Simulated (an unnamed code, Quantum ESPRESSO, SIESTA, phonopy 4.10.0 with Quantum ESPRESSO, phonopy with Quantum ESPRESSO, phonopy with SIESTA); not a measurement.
# Sr2C (Fm-3m): phonons from several programs

Aim: the phonons of Sr2C (Fm-3m) from the forces of several programs and bases.

Calculated with Quantum ESPRESSO 7.5; DFT LDA, scalar-relativistic, plane waves, JTH PAW pseudopotentials (first level).

Report form: the programs' logs are mostly left out.

The structure was built from a prototype and need not be the compound's stable phase.

### Step 1. The structure

The structure is cubic, space group Fm-3m (No. 225). Conventional cell: a = 7.251 Å, b = 7.251 Å, c = 7.251 Å, α = 90.00°, β = 90.00°, γ = 90.00°. Nearest to Sr lie 4 C at 3.14 Å. C has 8 Sr at 3.14 Å nearest. Farther neighbours are not listed.

### Step 2. A first look

A cheap run with smearing and empty bands tells whether the crystal has a gap, which sets the smearing width and the k meshes later on.

This step: DFT LDA, scalar-relativistic, plane waves, PAW; PAW set soft_1 (unnamed code).

input.yaml reads:

```yaml
crystal:
  lattice:
    - [0.0, 3.62562, 3.62562]
    - [3.62562, 0.0, 3.62562]
    - [3.62562, 3.62562, 0.0]
  atoms:
    - { symbol: Sr, position: [0.25, 0.25, 0.25] }
    - { symbol: Sr, position: [0.75, 0.75, 0.75] }
    - { symbol: C, position: [0.0, 0.0, 0.0] }
kpoints:
  mp_grid: { grid: [4, 4, 4] }
hamiltonian:
  xc: lda
  pseudopotentials: { kind: paw, paw: { folder: soft_1 }, xc_functional: pbe }
scf:
  occupations: { method: gaussian, width: 0.1 }
output:
  forces: true
  stress: true
  eigenvalues: true
```

Launch:

```console
$ dft run input.yaml --threads 4 --pin off --max-ram 17408MiB --backend cpu --events-out ev --progress --plain --runs-dir out
```

Elapsed: 0.85 s, on 4 threads of Arm Neoverse V2, shared host; peak memory 0.29 GiB; 1.5 s of CPU time.

Numbers from this step:

| Property | Result |
| --- | --- |
| pressure | -7.631 GPa |
| volume per atom | 31.77 Å³ |
| gap on the k-mesh | 0 eV |

No gap opens on this mesh, so smearing is kept; the start stands at -7.6 GPa.

### Step 3. The level's own cell, Quantum ESPRESSO LDA

A level has its own equilibrium cell, which is sought here; levels that aren't relaxed below take the first one's cell. Plane waves with JTH PAW potentials: the basis doesn't move with the atoms and converges with the cutoff.

This step: DFT LDA, scalar-relativistic, plane waves, JTH PAW pseudopotentials (Quantum ESPRESSO 7.5).

relax.py reads:

```python
import os
import numpy as np
from ase.io import read, write
from ase.calculators.espresso import Espresso, EspressoProfile
from ase.constraints import FixSymmetry
from ase.optimize import BFGS
from ase.filters import FrechetCellFilter

def calculator(label):
    return Espresso(profile=EspressoProfile(command='mpirun -n 4 pw.x -nk 4', pseudo_dir=os.path.abspath('pseudo')), directory=label,
                    pseudopotentials={'Sr': 'Sr.upf', 'C': 'C.upf'}, kpts=(10, 10, 10),
                    input_data=dict(ecutwfc=68.0, ecutrho=340.0, occupations='smearing', smearing='fd', degauss=0.00735, conv_thr=1e-10,
                                    mixing_beta=0.7, electron_maxstep=200, tprnfor=True, tstress=True))

atoms = read('POSCAR')
atoms.set_constraint(FixSymmetry(atoms, symprec=1e-3))
atoms.calc = calculator('relax')
opt = BFGS(FrechetCellFilter(atoms), trajectory='relax.traj')
if not opt.run(fmax=0.002, steps=80):
    raise RuntimeError('relaxation not converged')
print('cell', atoms.cell.cellpar().round(4), 'volume per atom', round(atoms.get_volume() / len(atoms), 4))
```

POSCAR reads:

```
Sr C 
 1.0000000000000000
     0.0000000000000000    3.6256200000000001    3.6256200000000001
     3.6256200000000001    0.0000000000000000    3.6256200000000001
     3.6256200000000001    3.6256200000000001    0.0000000000000000
 Sr  C  
   2   1
Direct
  0.2500000000000000  0.2500000000000000  0.2500000000000000
  0.7500000000000000  0.7500000000000000  0.7500000000000000
  0.0000000000000000  0.0000000000000000 -0.0000000000000000
```

Launch:

```console
$ python relax.py
```

The steps of the relaxation:

| step | energy less that of the first step (eV) | volume (Å³) |
| --- | --- | --- |
| 1 | 0.0000 | 95.32 |
| 2 | -0.0973 | 93.26 |
| 3 | -0.7210 | 76.36 |
| 4 | -0.7994 | 66.99 |
| 5 | -0.8090 | 69.34 |
| 6 | -0.8091 | 69.13 |

| conventional cell, symmetrised | before | after | change |
| --- | --- | --- | --- |
| a (Å) | 7.251 | 6.515 | -10.2 % |
| b (Å) | 7.251 | 6.515 | -10.2 % |
| c (Å) | 7.251 | 6.515 | -10.2 % |
| volume (Å³/atom) | 31.77 | 23.04 | -27.5 % |

Final coordinates:

```cif
data_structure
_symmetry_space_group_name_H-M 'P 1'
_symmetry_Int_Tables_number 1
_cell_length_a 4.6067
_cell_length_b 4.6067
_cell_length_c 4.6067
_cell_angle_alpha 60.000
_cell_angle_beta 60.000
_cell_angle_gamma 60.000
_cell_volume 69.13
loop_
_atom_site_label
_atom_site_type_symbol
_atom_site_fract_x
_atom_site_fract_y
_atom_site_fract_z
_atom_site_occupancy
Sr1 Sr 0.25000 0.25000 0.25000 1
Sr2 Sr 0.75000 0.75000 0.75000 1
C3 C 0.00000 0.00000 0.00000 1
```

Numbers from this step:

| Item | Value |
| --- | --- |
| volume per atom | 23.04 Å³ |

The cutoff is raised for this step, since the stress converges more slowly than the forces and a low one would shrink the cell.

### Step 4. Displaced cells, Quantum ESPRESSO LDA (own cell)

Moving one atom of a 2×2×2 supercell by 0.02 Å and reading all forces gives a row of force constants; symmetry keeps the number of cells small.

forces.py reads:

```python
import os
import numpy as np
from ase.io import read, write
from ase.calculators.espresso import Espresso, EspressoProfile
from glob import glob

def calculator(label):
    return Espresso(profile=EspressoProfile(command='mpirun -n 4 pw.x -nk 4', pseudo_dir=os.path.abspath('pseudo')), directory=label,
                    pseudopotentials={'Sr': 'Sr.upf', 'C': 'C.upf'}, kpts=(4, 4, 4),
                    input_data=dict(ecutwfc=50.0, ecutrho=250.0, occupations='smearing', smearing='fd', degauss=0.00735, conv_thr=1e-10,
                                    mixing_beta=0.7, electron_maxstep=200, tprnfor=True, tstress=False))

forces = []
for name in sorted(glob('POSCAR-*')):
    atoms = read(name, format='vasp')
    atoms.calc = calculator(name.replace('POSCAR', 'disp'))
    forces.append(atoms.get_forces())
    print(name, 'energy', round(atoms.get_potential_energy(), 6), 'eV  largest force', round(float(abs(forces[-1]).max()), 5), 'eV/A', flush=True)
np.save('forces.npy', np.array(forces))
```

POSCAR reads:

```
Sr C 
 1.0000000000000000
     0.0000000000000000    3.2574558999999992    3.2574559000000005
     3.2574559000000001    0.0000000000000000    3.2574559000000005
     3.2574559000000001    3.2574559000000001    0.0000000000000000
 Sr  C  
   2   1
Direct
  0.2499999999999999  0.2500000000000001  0.2500000000000000
  0.7499999999999999  0.7500000000000002  0.7499999999999999
  0.0000000000000000  0.0000000000000000  0.0000000000000000
```

displace.py reads:

```python
import phonopy
from phonopy.interface.calculator import read_crystal_structure, write_supercells_with_displacements

cell, info = read_crystal_structure('POSCAR', interface_mode='vasp')
ph = phonopy.Phonopy(cell, supercell_matrix=[2, 2, 2], primitive_matrix='P')
ph.generate_displacements(distance=0.02)
write_supercells_with_displacements('vasp', ph.supercell, ph.supercells_with_displacements)
ph.save('phonopy_disp.yaml')
print(len(ph.supercells_with_displacements), 'displaced supercells of', len(ph.supercell), 'atoms')
```

Launch:

```console
$ python displace.py
$ python forces.py
```

Hardware: 4 MPI ranks.

The largest force components lie between 0.041 and 0.056 eV/Å. The forces are taken at 50 Ry, well under the cutoff of the relaxation, so they carry a larger basis error.

### Step 5. From forces to phonons, Quantum ESPRESSO LDA (own cell)

Forces over shifts give the constants, symmetry fills in the rest, and the drift of the forces is removed so that the acoustic modes vanish at Γ. Only wavevectors that fit the supercell are exact.

phonons.py reads:

```python
import numpy as np
import phonopy

ph = phonopy.load('phonopy_disp.yaml', produce_fc=False, is_nac=False)
f = np.load('forces.npy')
ph.forces = f - f.mean(axis=1, keepdims=True)
ph.produce_force_constants()
ph.symmetrize_force_constants()
ph.run_mesh([2, 2, 2], is_gamma_center=True)
for q, w, x in zip(ph.mesh.qpoints, ph.mesh.weights, ph.mesh.frequencies):
    print('q', np.round(q, 4), 'weight', w, 'THz', np.round(x, 3))
ph.run_mesh([15, 15, 15], is_gamma_center=True)
ph.run_thermal_properties(temperatures=[100, 300], cutoff_frequency=0.05)
for t, F, S, C in zip(*ph.thermal_properties.thermal_properties):
    print(f'T {t:.0f} K  F {F:.3f} kJ/mol  S {S:.3f} J/K/mol  Cv {C:.3f} J/K/mol')
```

Launch:

```console
$ python phonons.py
```

Worked out from the results:

```
share of modes beyond 3i cm⁻¹ on the dense interpolated mesh       : 0.0038
lowest frequency on the path                                       : -31.56 cm⁻¹
highest optical zone-centre mode (no LO-TO term)                   : 245.6 cm⁻¹
lowest optical zone-centre mode                                    : 127.9 cm⁻¹
lowest mode on the q mesh (acoustic ones at the zone centre apart) : -31.56 cm⁻¹
```

No LO-TO term; unit eigenvectors of the mass-weighted matrix. The modes at Γ (shares of kinetic energy by element, %):

| mode | frequency (cm⁻¹) | symmetry | Sr % | C % |
| --- | --- | --- | --- | --- |
| 1 | 0.0 | T1u | 94 | 6 |
| 2 | 0.0 | T1u | 94 | 6 |
| 3 | 0.0 | T1u | 94 | 6 |
| 4 | 127.9 | T2g | 100 | 0 |
| 5 | 127.9 | T2g | 100 | 0 |
| 6 | 127.9 | T2g | 100 | 0 |
| 7 | 245.6 | T1u | 6 | 94 |
| 8 | 245.6 | T1u | 6 | 94 |
| 9 | 245.6 | T1u | 6 | 94 |

Displacements in mode 6 (127.9 cm⁻¹), the largest set to 1:
```
Sr1 -0.20  0.77  1.00
Sr2  0.20 -0.77 -1.00
C3   0.00  0.00  0.00
```

Displacements in mode 9 (245.6 cm⁻¹), the largest set to 1:
```
Sr1  0.00 -0.01 -0.07
Sr2  0.00 -0.01 -0.07
C3   0.00  0.20  1.00
```

Frequencies (cm⁻¹) at each irreducible wavevector; negative means imaginary. Frequencies by wavevector:

| q (fractions) | star | mode 1 | mode 2 | mode 3 | mode 4 | mode 5 | mode 6 | mode 7 | mode 8 | mode 9 |
| --- | --- | --- | --- | --- | --- | --- | --- | --- | --- | --- |
| 0 0 0 | 1 | 0 | 0 | 0 | 127.9 | 127.9 | 127.9 | 245.6 | 245.6 | 245.6 |
| -0.5 0 0 | 4 | 99.33 | 99.33 | 103.4 | 118.3 | 118.3 | 127.5 | 224.4 | 224.4 | 322.1 |
| -0.5 -0.5 0 | 3 | -31.56 | 58.49 | 58.49 | 136 | 136 | 164.6 | 189.6 | 189.6 | 359.8 |

Phonopy, no LO-TO term. The phonon branches at the labelled points (cm⁻¹):

| point | branch 1 | branch 2 | branch 3 | branch 4 | branch 5 | branch 6 | branch 7 | branch 8 | branch 9 |
| --- | --- | --- | --- | --- | --- | --- | --- | --- | --- |
| Γ | 0 | 0 | 0 | 128 | 128 | 128 | 246 | 246 | 246 |
| halfway | 39 | 39 | 90 | 120 | 136 | 136 | 222 | 222 | 309 |
| X | -32 | 58 | 58 | 136 | 136 | 165 | 190 | 190 | 360 |
| halfway | -23 | 63 | 64 | 137 | 137 | 163 | 191 | 205 | 350 |
| U | 24 | 73 | 77 | 135 | 136 | 160 | 198 | 240 | 324 |
| jump to K | 24 | 73 | 77 | 135 | 136 | 160 | 198 | 240 | 324 |
| halfway | 44 | 92 | 98 | 112 | 116 | 140 | 232 | 241 | 290 |
| Γ | 0 | 0 | 0 | 128 | 128 | 128 | 246 | 246 | 246 |
| halfway | 67 | 67 | 75 | 124 | 124 | 128 | 236 | 236 | 286 |
| L | 99 | 99 | 103 | 118 | 118 | 128 | 224 | 224 | 322 |
| halfway | 67 | 69 | 105 | 116 | 142 | 145 | 210 | 258 | 304 |
| W | 38 | 42 | 110 | 110 | 149 | 156 | 193 | 288 | 288 |
| halfway | -12 | 55 | 78 | 132 | 141 | 162 | 191 | 222 | 341 |
| X | -32 | 58 | 58 | 136 | 136 | 165 | 190 | 190 | 360 |

The phonon density of states has structure finer than the step of the table below, so its rows give means over 10 cm⁻¹, whole bins alone (the curve runs from -39.4 to 380 cm⁻¹). Peaks (cm⁻¹: height): C 234.6: 0.0417, 308.4: 0.0281; Sr 55.4: 0.0493, 97.6: 0.0484, 134.5: 0.0952.

Phonopy on the run's constants, 15x15x15 mesh, Gaussian sigma 3.0 cm-1. The phonon density of states by wavenumber; means over each step; values in 1/cm⁻¹/cell:

| wavenumber (cm⁻¹) | C | Sr |
| --- | --- | --- |
| -30 | 0 | 6.9e-4 |
| -20 | 0 | 0.00168 |
| -10 | 1.0e-7 | 7.9e-4 |
| 0 | 7.6e-6 | 3.3e-4 |
| 10 | 2.8e-5 | 0.00145 |
| 20 | 1.2e-4 | 0.00530 |
| 30 | 2.7e-4 | 0.00968 |
| 40 | 5.6e-4 | 0.0215 |
| 50 | 8.6e-4 | 0.0434 |
| 60 | 7.7e-4 | 0.0452 |
| 70 | 6.3e-4 | 0.0380 |
| 80 | 5.4e-4 | 0.0361 |
| 90 | 5.7e-4 | 0.0394 |
| 100 | 5.8e-4 | 0.0431 |
| 110 | 2.7e-4 | 0.0311 |
| 120 | 3.4e-4 | 0.0570 |
| 130 | 7.9e-4 | 0.0814 |
| 140 | 0.00160 | 0.0780 |
| 150 | 6.2e-4 | 0.0385 |
| 160 | 1.1e-4 | 0.0174 |
| 170 | 6.4e-6 | 0.00124 |
| 180 | 1.5e-4 | 1.4e-5 |
| 190 | 0.00938 | 8.1e-4 |
| 200 | 0.0226 | 0.00119 |
| 210 | 0.0256 | 8.9e-4 |
| 220 | 0.0289 | 0.00102 |
| 230 | 0.0360 | 0.00147 |
| 240 | 0.0347 | 0.00139 |
| 250 | 0.0155 | 3.5e-4 |
| 260 | 0.0120 | 2.0e-4 |
| 270 | 0.00840 | 1.5e-4 |
| 280 | 0.00744 | 1.5e-4 |
| 290 | 0.0110 | 2.2e-4 |
| 300 | 0.0218 | 3.3e-4 |
| 310 | 0.0256 | 3.2e-4 |
| 320 | 0.0152 | 1.4e-4 |
| 330 | 0.00771 | 3.2e-5 |
| 340 | 0.00512 | 1.1e-5 |
| 350 | 0.00334 | 1.6e-6 |
| 360 | 8.7e-4 | 0 |
| 370 | 8.5e-6 | 0 |

The thermal lines of the log leave the imaginary modes out and are not taken as results.

The lowest mode on the 2×2×2 mesh, acoustic ones at Γ apart, is imaginary, 32i cm⁻¹.

### Step 6. Relaxing the cell, SIESTA LDA TZP

A level has its own equilibrium cell, which is sought here; levels that aren't relaxed below take the first one's cell. Strictly confined atomic orbitals (TZP) keep the basis small; forces then carry an error of the basis and a ripple from the real-space grid.

This step: DFT LDA, numerical atomic orbitals (TZP), PseudoDojo norm-conserving pseudopotentials converted to PSML (SIESTA 5.4.2).

relax.py reads:

```python
import os
import numpy as np
from ase.io import read, write
from ase.units import Rydberg
from ase.calculators.siesta import Siesta
from ase.calculators.siesta.parameters import Species
from ase.constraints import FixSymmetry
from ase.optimize import BFGS
from ase.filters import FrechetCellFilter

def calculator(label):
    return Siesta(label='siesta', directory=label, command='mpirun -n 4 siesta < PREFIX.fdf > PREFIX.out', xc='PW92', basis_set='TZP',
                  energy_shift=0.02 * Rydberg, mesh_cutoff=800 * Rydberg, spin='non-polarized', pseudo_path=os.path.abspath('pseudo'), symlink_pseudos=True,
                  species=[Species(symbol=e, basis_set='TZP', pseudopotential=e + '.psml') for e in ['Sr', 'C']],
                  fdf_arguments={'kgrid.MonkhorstPack': ['12 0 0 0.0', '0 12 0 0.0', '0 0 12 0.0'], 'SCF.DM.Tolerance': 1e-6, 'MaxSCFIterations': 200, 'SCF.MustConverge': True,
                                 'ElectronicTemperature': '0.1 eV', 'SCF.Mixer.Weight': 0.2, 'SCF.Mixer.History': 8, 'Diag.ParallelOverK': True,
                                 'Grid.CellSampling': ['0.5 0.5 0.0', '0.5 0.0 0.5', '0.0 0.5 0.5']})

atoms = read('POSCAR')
atoms.set_constraint(FixSymmetry(atoms, symprec=1e-3))
atoms.calc = calculator('relax')
opt = BFGS(FrechetCellFilter(atoms), trajectory='relax.traj')
if not opt.run(fmax=0.002, steps=80):
    raise RuntimeError('relaxation not converged')
print('cell', atoms.cell.cellpar().round(4), 'volume per atom', round(atoms.get_volume() / len(atoms), 4))
```

POSCAR is that of step 4.

Launch:

```console
$ python relax.py
```

The steps of the relaxation:

| step | energy less that of the first step (eV) | largest force (eV/Å) | volume (Å³) |
| --- | --- | --- | --- |
| 1 | 0.0000 | 0.0000 | 69.13 |
| 2 | -0.0437 | 0.0003 | 70.17 |
| 3 | -0.2414 | 0.0001 | 78.86 |
| 4 | -0.2591 | 0.0001 | 82.27 |
| 5 | -0.2594 | 0.0001 | 82.76 |

| conventional cell, symmetrised | before | after | change |
| --- | --- | --- | --- |
| a (Å) | 6.515 | 6.918 | +6.2 % |
| b (Å) | 6.515 | 6.918 | +6.2 % |
| c (Å) | 6.515 | 6.918 | +6.2 % |
| volume (Å³/atom) | 23.04 | 27.59 | +19.7 % |

The relaxed structure:

```
Sr C
1.0
     0.00000    3.45891    3.45891
     3.45891    0.00000    3.45891
     3.45891    3.45891    0.00000
Sr C
2 1
Cartesian
  1.7295 1.7295 1.7295
  5.1884 5.1884 5.1884
  0.0000 0.0000 0.0000
```

Worked out from the results:

```yaml
volume_per_atom: 27.59 Å³
```

Its volume is 19.7 % above that of the first level, more than one functional should allow: the basis or the potentials of one of the two are at fault.

### Step 7. Forces on displaced supercells, SIESTA LDA TZP (own cell)

forces.py reads:

```python
import os
import numpy as np
from ase.io import read, write
from ase.units import Rydberg
from ase.calculators.siesta import Siesta
from ase.calculators.siesta.parameters import Species
from glob import glob

def calculator(label):
    return Siesta(label='siesta', directory=label, command='mpirun -n 4 siesta < PREFIX.fdf > PREFIX.out', xc='PW92', basis_set='TZP',
                  energy_shift=0.02 * Rydberg, mesh_cutoff=800 * Rydberg, spin='non-polarized', pseudo_path=os.path.abspath('pseudo'), symlink_pseudos=True,
                  species=[Species(symbol=e, basis_set='TZP', pseudopotential=e + '.psml') for e in ['Sr', 'C']],
                  fdf_arguments={'kgrid.MonkhorstPack': ['5 0 0 0.0', '0 5 0 0.0', '0 0 5 0.0'], 'SCF.DM.Tolerance': 1e-6, 'MaxSCFIterations': 200, 'SCF.MustConverge': True,
                                 'ElectronicTemperature': '0.1 eV', 'SCF.Mixer.Weight': 0.2, 'SCF.Mixer.History': 8, 'Diag.ParallelOverK': True,
                                 'Grid.CellSampling': ['0.5 0.5 0.0', '0.5 0.0 0.5', '0.0 0.5 0.5']})

forces = []
for name in sorted(glob('POSCAR-*')):
    atoms = read(name, format='vasp')
    atoms.calc = calculator(name.replace('POSCAR', 'disp'))
    forces.append(atoms.get_forces())
    print(name, 'energy', round(atoms.get_potential_energy(), 6), 'eV  largest force', round(float(abs(forces[-1]).max()), 5), 'eV/A', flush=True)
np.save('forces.npy', np.array(forces))
```

POSCAR reads:

```
Sr C 
 1.0000000000000000
     0.0000000000000000    3.4589067000000009    3.4589067000000004
     3.4589066999999987    0.0000000000000000    3.4589066999999996
     3.4589066999999987    3.4589067000000000    0.0000000000000000
 Sr  C  
   2   1
Direct
  0.2500000000000000  0.2499999999999999  0.2500000000000000
  0.7499999999999999  0.7500000000000000  0.7500000000000001
  0.0000000000000000  0.0000000000000000  0.0000000000000000
```

displace.py is that of step 4.

Launch:

```console
$ python displace.py
$ python forces.py
```

Numbers from this step:

| Quantity | Value |
| --- | --- |
| net force left over, by displaced cell | 9.00e-5, 0.00328 eV/Å |

The largest force components lie between 0.041 and 0.047 eV/Å.

(Part 1 of 2 ends here.)

[Host names and launcher messages were left out of these logs when they were recorded.]

[Logs are printed without paths, hosts, clocks, repeated set-up lines and the standing remarks that a program may print on its own settings, such as how far it seeks lower states.]

[Hosts, paths, dates, database ids (printed as entryN), source tags and the programs' standing remarks are cut or masked in the printed files.]
